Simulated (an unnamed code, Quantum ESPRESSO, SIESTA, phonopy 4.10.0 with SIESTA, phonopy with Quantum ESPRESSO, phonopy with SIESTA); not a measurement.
# Li3SI (Pm-3m): converging finite-displacement phonons, part 3 of 3

Aim: how the phonons of Li3SI (Pm-3m) from displaced cells move with one setting.

Quantum ESPRESSO 7.5; DFT LDA, scalar-relativistic, plane waves, JTH PAW pseudopotentials (first level; the others are named where they enter).

So far, highest optical zone-centre mode (no LO-TO term) (cm⁻¹): step 5 (force constants by phonopy, Quantum ESPRESSO LDA (own cell)) 525; step 7 (force constants by phonopy, cutoff 600 Ry) 657; step 10 (from forces to phonons, cutoff 80 Ry) 657; step 13 (force constants by phonopy, cutoff 150 Ry) 658; step 16 (force constants by phonopy, cutoff 250 Ry) 657.

The structure was built from a prototype and need not be the compound's stable phase.

## (18) Displaced cells, cutoff 400 Ry

Level of this step: DFT LDA, numerical atomic orbitals (DZ), PseudoDojo norm-conserving pseudopotentials converted to PSML (SIESTA).

The input, forces.py:

```python
import os
import numpy as np
from ase.io import read, write
from ase.units import Rydberg
from ase.calculators.siesta import Siesta
from ase.calculators.siesta.parameters import Species
from glob import glob

def calculator(label):
    return Siesta(label='siesta', directory=label, command='mpirun -n 4 siesta < PREFIX.fdf > PREFIX.out', xc='PW92', basis_set='DZ',
                  energy_shift=0.01 * Rydberg, mesh_cutoff=400 * Rydberg, spin='non-polarized', pseudo_path=os.path.abspath('pseudo'), symlink_pseudos=True,
                  species=[Species(symbol=e, basis_set='DZ', pseudopotential=e + '.psml') for e in ['I', 'S', 'Li']],
                  fdf_arguments={'kgrid.MonkhorstPack': ['4 0 0 0.0', '0 4 0 0.0', '0 0 4 0.0'], 'SCF.DM.Tolerance': 1e-6, 'MaxSCFIterations': 200, 'SCF.MustConverge': True,
                                 'ElectronicTemperature': '0.01 eV', 'SCF.Mixer.Weight': 0.2, 'SCF.Mixer.History': 8, 'Diag.ParallelOverK': True, 'PAO.Polarization.NonPerturbative': True})

forces = []
for name in sorted(glob('POSCAR-*')):
    atoms = read(name, format='vasp')
    atoms.calc = calculator(name.replace('POSCAR', 'disp'))
    forces.append(atoms.get_forces())
    print(name, 'energy', round(atoms.get_potential_energy(), 6), 'eV  largest force', round(float(abs(forces[-1]).max()), 5), 'eV/A', flush=True)
np.save('forces.npy', np.array(forces))
```

The input, POSCAR:

```
I  S  Li
 1.0000000000000000
     4.6164561999999982    0.0000000000000000    0.0000000000000000
     0.0000000000000000    4.6164561999999982    0.0000000000000000
     0.0000000000000000    0.0000000000000000    4.6164561999999982
 I   S   Li 
   1   1   3
Direct
  0.0000000000000000  0.0000000000000000  0.0000000000000000
  0.5000000000000000  0.5000000000000000  0.5000000000000000
  0.5000000000000000  0.5000000000000000  0.0000000000000000
  0.5000000000000000  0.0000000000000000  0.5000000000000000
  0.0000000000000000  0.5000000000000000  0.5000000000000000
```

The input, displace.py:

```python
import phonopy
from phonopy.interface.calculator import read_crystal_structure, write_supercells_with_displacements

cell, info = read_crystal_structure('POSCAR', interface_mode='vasp')
ph = phonopy.Phonopy(cell, supercell_matrix=[1, 1, 1], primitive_matrix='P')
ph.generate_displacements(distance=0.02)
write_supercells_with_displacements('vasp', ph.supercell, ph.supercells_with_displacements)
ph.save('phonopy_disp.yaml')
print(len(ph.supercells_with_displacements), 'displaced supercells of', len(ph.supercell), 'atoms')
```

The run is started by

```console
python displace.py
python forces.py
```

The log of the run:

```text
POSCAR-001 energy -1239.256974 eV  largest force 0.02243 eV/A
POSCAR-002 energy -1239.255409 eV  largest force 0.17943 eV/A
POSCAR-003 energy -1239.256168 eV  largest force 0.13497 eV/A
```

The largest force components lie between 0.022 and 0.18 eV/Å. The forces don't sum to zero: up to 0.0029 eV/Å is left over, a ripple of the grid that the frequencies inherit.

## (19) From forces to phonons, cutoff 400 Ry

The input, phonons.py:

```python
import numpy as np
import phonopy

ph = phonopy.load('phonopy_disp.yaml', produce_fc=False, is_nac=False)
f = np.load('forces.npy')
ph.forces = f - f.mean(axis=1, keepdims=True)
ph.produce_force_constants()
ph.symmetrize_force_constants()
ph.run_qpoints([[0, 0, 0]])
print('THz', np.round(ph.qpoints.frequencies[0], 3))
ph.set_irreps([0, 0, 0], degeneracy_tolerance=0.05)
ph.show_irreps()
```

The run is started by

```console
python phonons.py
```

The log of the run:

```text
THz [-0.     0.     0.     2.637  2.637  2.637  3.191  3.191  3.191  7.317
  7.317  7.317 19.679 19.679 19.679]

-------------------------------
  Irreducible representations
-------------------------------
q-point: [0. 0. 0.]
Point group: m-3m
Point group at q-point: m-3m

Original rotation matrices:

     1         2         3         4         5         6
 --------  --------  --------  --------  --------  --------
  1  0  0  -1  0  0   0 -1  0   0  1  0  -1  0  0   1  0  0
  0  1  0   0 -1  0   1  0  0  -1  0  0   0 -1  0   0  1  0
  0  0  1   0  0 -1   0  0  1   0  0 -1   0  0  1   0  0 -1

     7         8         9        10        11        12
 --------  --------  --------  --------  --------  --------
[...]
13        14        15        16        17        18
 --------  --------  --------  --------  --------  --------
[...]
37        38        39        40        41        42
[...]
43        44        45        46        47        48
[...]
Transformation matrix:

 1.000  0.000  0.000
 0.000  1.000  0.000
[...]
C2        sgd       C3        S6        C4        S4
[...]
C3        S6        C2        sgd       C3        S6
[...]
C4        S4        C3        S6        C4        S4
[...]
C3        S6        C2        sgd       C3        S6
 --------  --------  --------  --------  --------  --------
[...]
C2        sgd       C3        S6        C4        S4
 --------  --------  --------  --------  --------  --------
[...]
0  0 -1   0  0  1   0  0 -1   0  0  1   0  0 -1   0  0  1
  0 -1  0   0  1  0  -1  0  0   1  0  0   0  1  0   0 -1  0

Character table:

  1 (  -0.000): T1u
    ( 3,   0.0) ( 3, 180.0) ( 1,   0.0) ( 1, 180.0) ( 1, 180.0) ( 1,   0.0)
    ( 1,   0.0) ( 1, 180.0) ( 1, 180.0) ( 1,   0.0) ( 1, 180.0) ( 1,   0.0)
    ( 1, 180.0) ( 1,   0.0) ( 1, 180.0) ( 1,   0.0) ( 0,   0.0) ( 0,   0.0)
[...]
4 (   2.637): T1u
[...]
7 (   3.191): T2u
[...]
10 (   7.317): T1u
[...]
13 (  19.679): T1u
[...]
( 0,   0.0) ( 0,   0.0) ( 1, 180.0) ( 1,   0.0) ( 0,   0.0) ( 0,   0.0)
    ( 1, 180.0) ( 1,   0.0) ( 0,   0.0) ( 0,   0.0) ( 1,   0.0) ( 1, 180.0)
```

The highest optical mode goes from 525 cm⁻¹ in the first run to 656 cm⁻¹ in the same cell. The imaginary modes of the first level are gone.

## (20) The two compared: Quantum ESPRESSO LDA JTH PAW 50 (own cell) and SIESTA LDA DZ, grid 400 Ry

Numbers from this step:

```
root-mean-square difference : 132.2 cm⁻¹
largest difference          : 156.2 cm⁻¹
```

Optical modes, paired by symmetry label. Frequencies side by side, by row:

| q (reciprocal lattice) | mode | Quantum ESPRESSO LDA JTH PAW 50 (own cell) (cm⁻¹) | SIESTA LDA DZ, grid 400 Ry (cm⁻¹) |
| --- | --- | --- | --- |
| 0 0 0 | 1 | -49.78 | 106.4 |
| 0 0 0 | 2 | -49.78 | 106.4 |
| 0 0 0 | 3 | -49.78 | 106.4 |
| 0 0 0 | 4 | -40.43 | 87.94 |
| 0 0 0 | 5 | -40.43 | 87.94 |
| 0 0 0 | 6 | -40.43 | 87.94 |
| 0 0 0 | 10 | 135.2 | 244.1 |
| 0 0 0 | 11 | 135.2 | 244.1 |
| 0 0 0 | 12 | 135.2 | 244.1 |
| 0 0 0 | 13 | 525.4 | 656.4 |
| 0 0 0 | 14 | 525.4 | 656.4 |
| 0 0 0 | 15 | 525.4 | 656.4 |

The largest difference on the solved modes is 156.2 cm⁻¹, 30 % of the first level's highest frequency, on a mode that goes from 50i to 106 cm⁻¹.

## (21) All levels side by side

Results are set side by side.

Optical modes at the zone centre, no LO-TO term. Levels:

| level | volume (Å³/atom) | highest (cm⁻¹) | median (cm⁻¹) | lowest optical (cm⁻¹) | imaginary modes |
| --- | --- | --- | --- | --- | --- |
| Quantum ESPRESSO LDA JTH PAW 50 (own cell) | 19.68 | 525.4 | 47.4 | -49.8 | 6 |
| SIESTA LDA DZ, grid 600 Ry | 19.68 | 657 | 175.8 | 93.8 | 0 |
| SIESTA LDA DZ, grid 80 Ry | 19.68 | 656.5 | 176.5 | 86.2 | 0 |
| SIESTA LDA DZ, grid 150 Ry | 19.68 | 658.1 | 178.8 | 89.6 | 0 |
| SIESTA LDA DZ, grid 250 Ry | 19.68 | 657.2 | 174.4 | 95.7 | 0 |
| SIESTA LDA DZ, grid 400 Ry | 19.68 | 656.4 | 175.3 | 87.9 | 0 |

The highest mode spans 525.4 to 658.1 cm⁻¹ over the rows.

## (22) Results

| Item | Value |
| --- | --- |
| space group after relaxation | Pm-3m |
| highest and lowest optical mode, Quantum ESPRESSO LDA JTH PAW 50 (own cell) | 525 and -50 cm⁻¹ |
| highest and lowest optical mode, SIESTA LDA DZ, grid 600 Ry | 657 and 94 cm⁻¹ |
| highest and lowest optical mode, SIESTA LDA DZ, grid 80 Ry | 656 and 86 cm⁻¹ |
| highest and lowest optical mode, SIESTA LDA DZ, grid 150 Ry | 658 and 90 cm⁻¹ |
| highest and lowest optical mode, SIESTA LDA DZ, grid 250 Ry | 657 and 96 cm⁻¹ |
| highest and lowest optical mode, SIESTA LDA DZ, grid 400 Ry | 656 and 88 cm⁻¹ |
| highest optical zone-centre mode (no LO-TO term) (first level) | 525.4 cm⁻¹ |

In words: Beside grid 600 Ry, grid 150 Ry and grid 250 Ry hold all modes within the tolerance of 5 cm⁻¹, while grid 80 Ry moves one by 7.6 cm⁻¹. Against the plane-wave reference grid 600 Ry misses by 26 % of its highest frequency (root mean square), an offset that the series doesn't resolve (program, basis, potentials). With Quantum ESPRESSO LDA the optical modes of Li3SI at the zone centre run from 50i to 525 cm⁻¹, so the structure is a saddle point at this level. Without the LO-TO term the highest polar mode is the transverse one. Only Quantum ESPRESSO LDA JTH PAW 50 (own cell) has imaginary modes at the zone centre. All members share one cell. These are harmonic frequencies at zero temperature: anharmonic shifts and linewidths and thermal expansion are left out. Spin-orbit coupling is left out, which can matter for the heavy elements here. The unnamed code's run uses PAW files made for PBE under another functional. The structure is a hypothetical one, built on a prototype.

[Host names and launcher messages were left out of these logs when they were recorded.]

[Logs are printed without paths, hosts, clocks, repeated set-up lines and the standing remarks that a program may print on its own settings, such as how far it seeks lower states.]

[Hosts, paths, dates, database ids (printed as entryN), source tags and the programs' standing remarks are cut or masked in the printed files.]
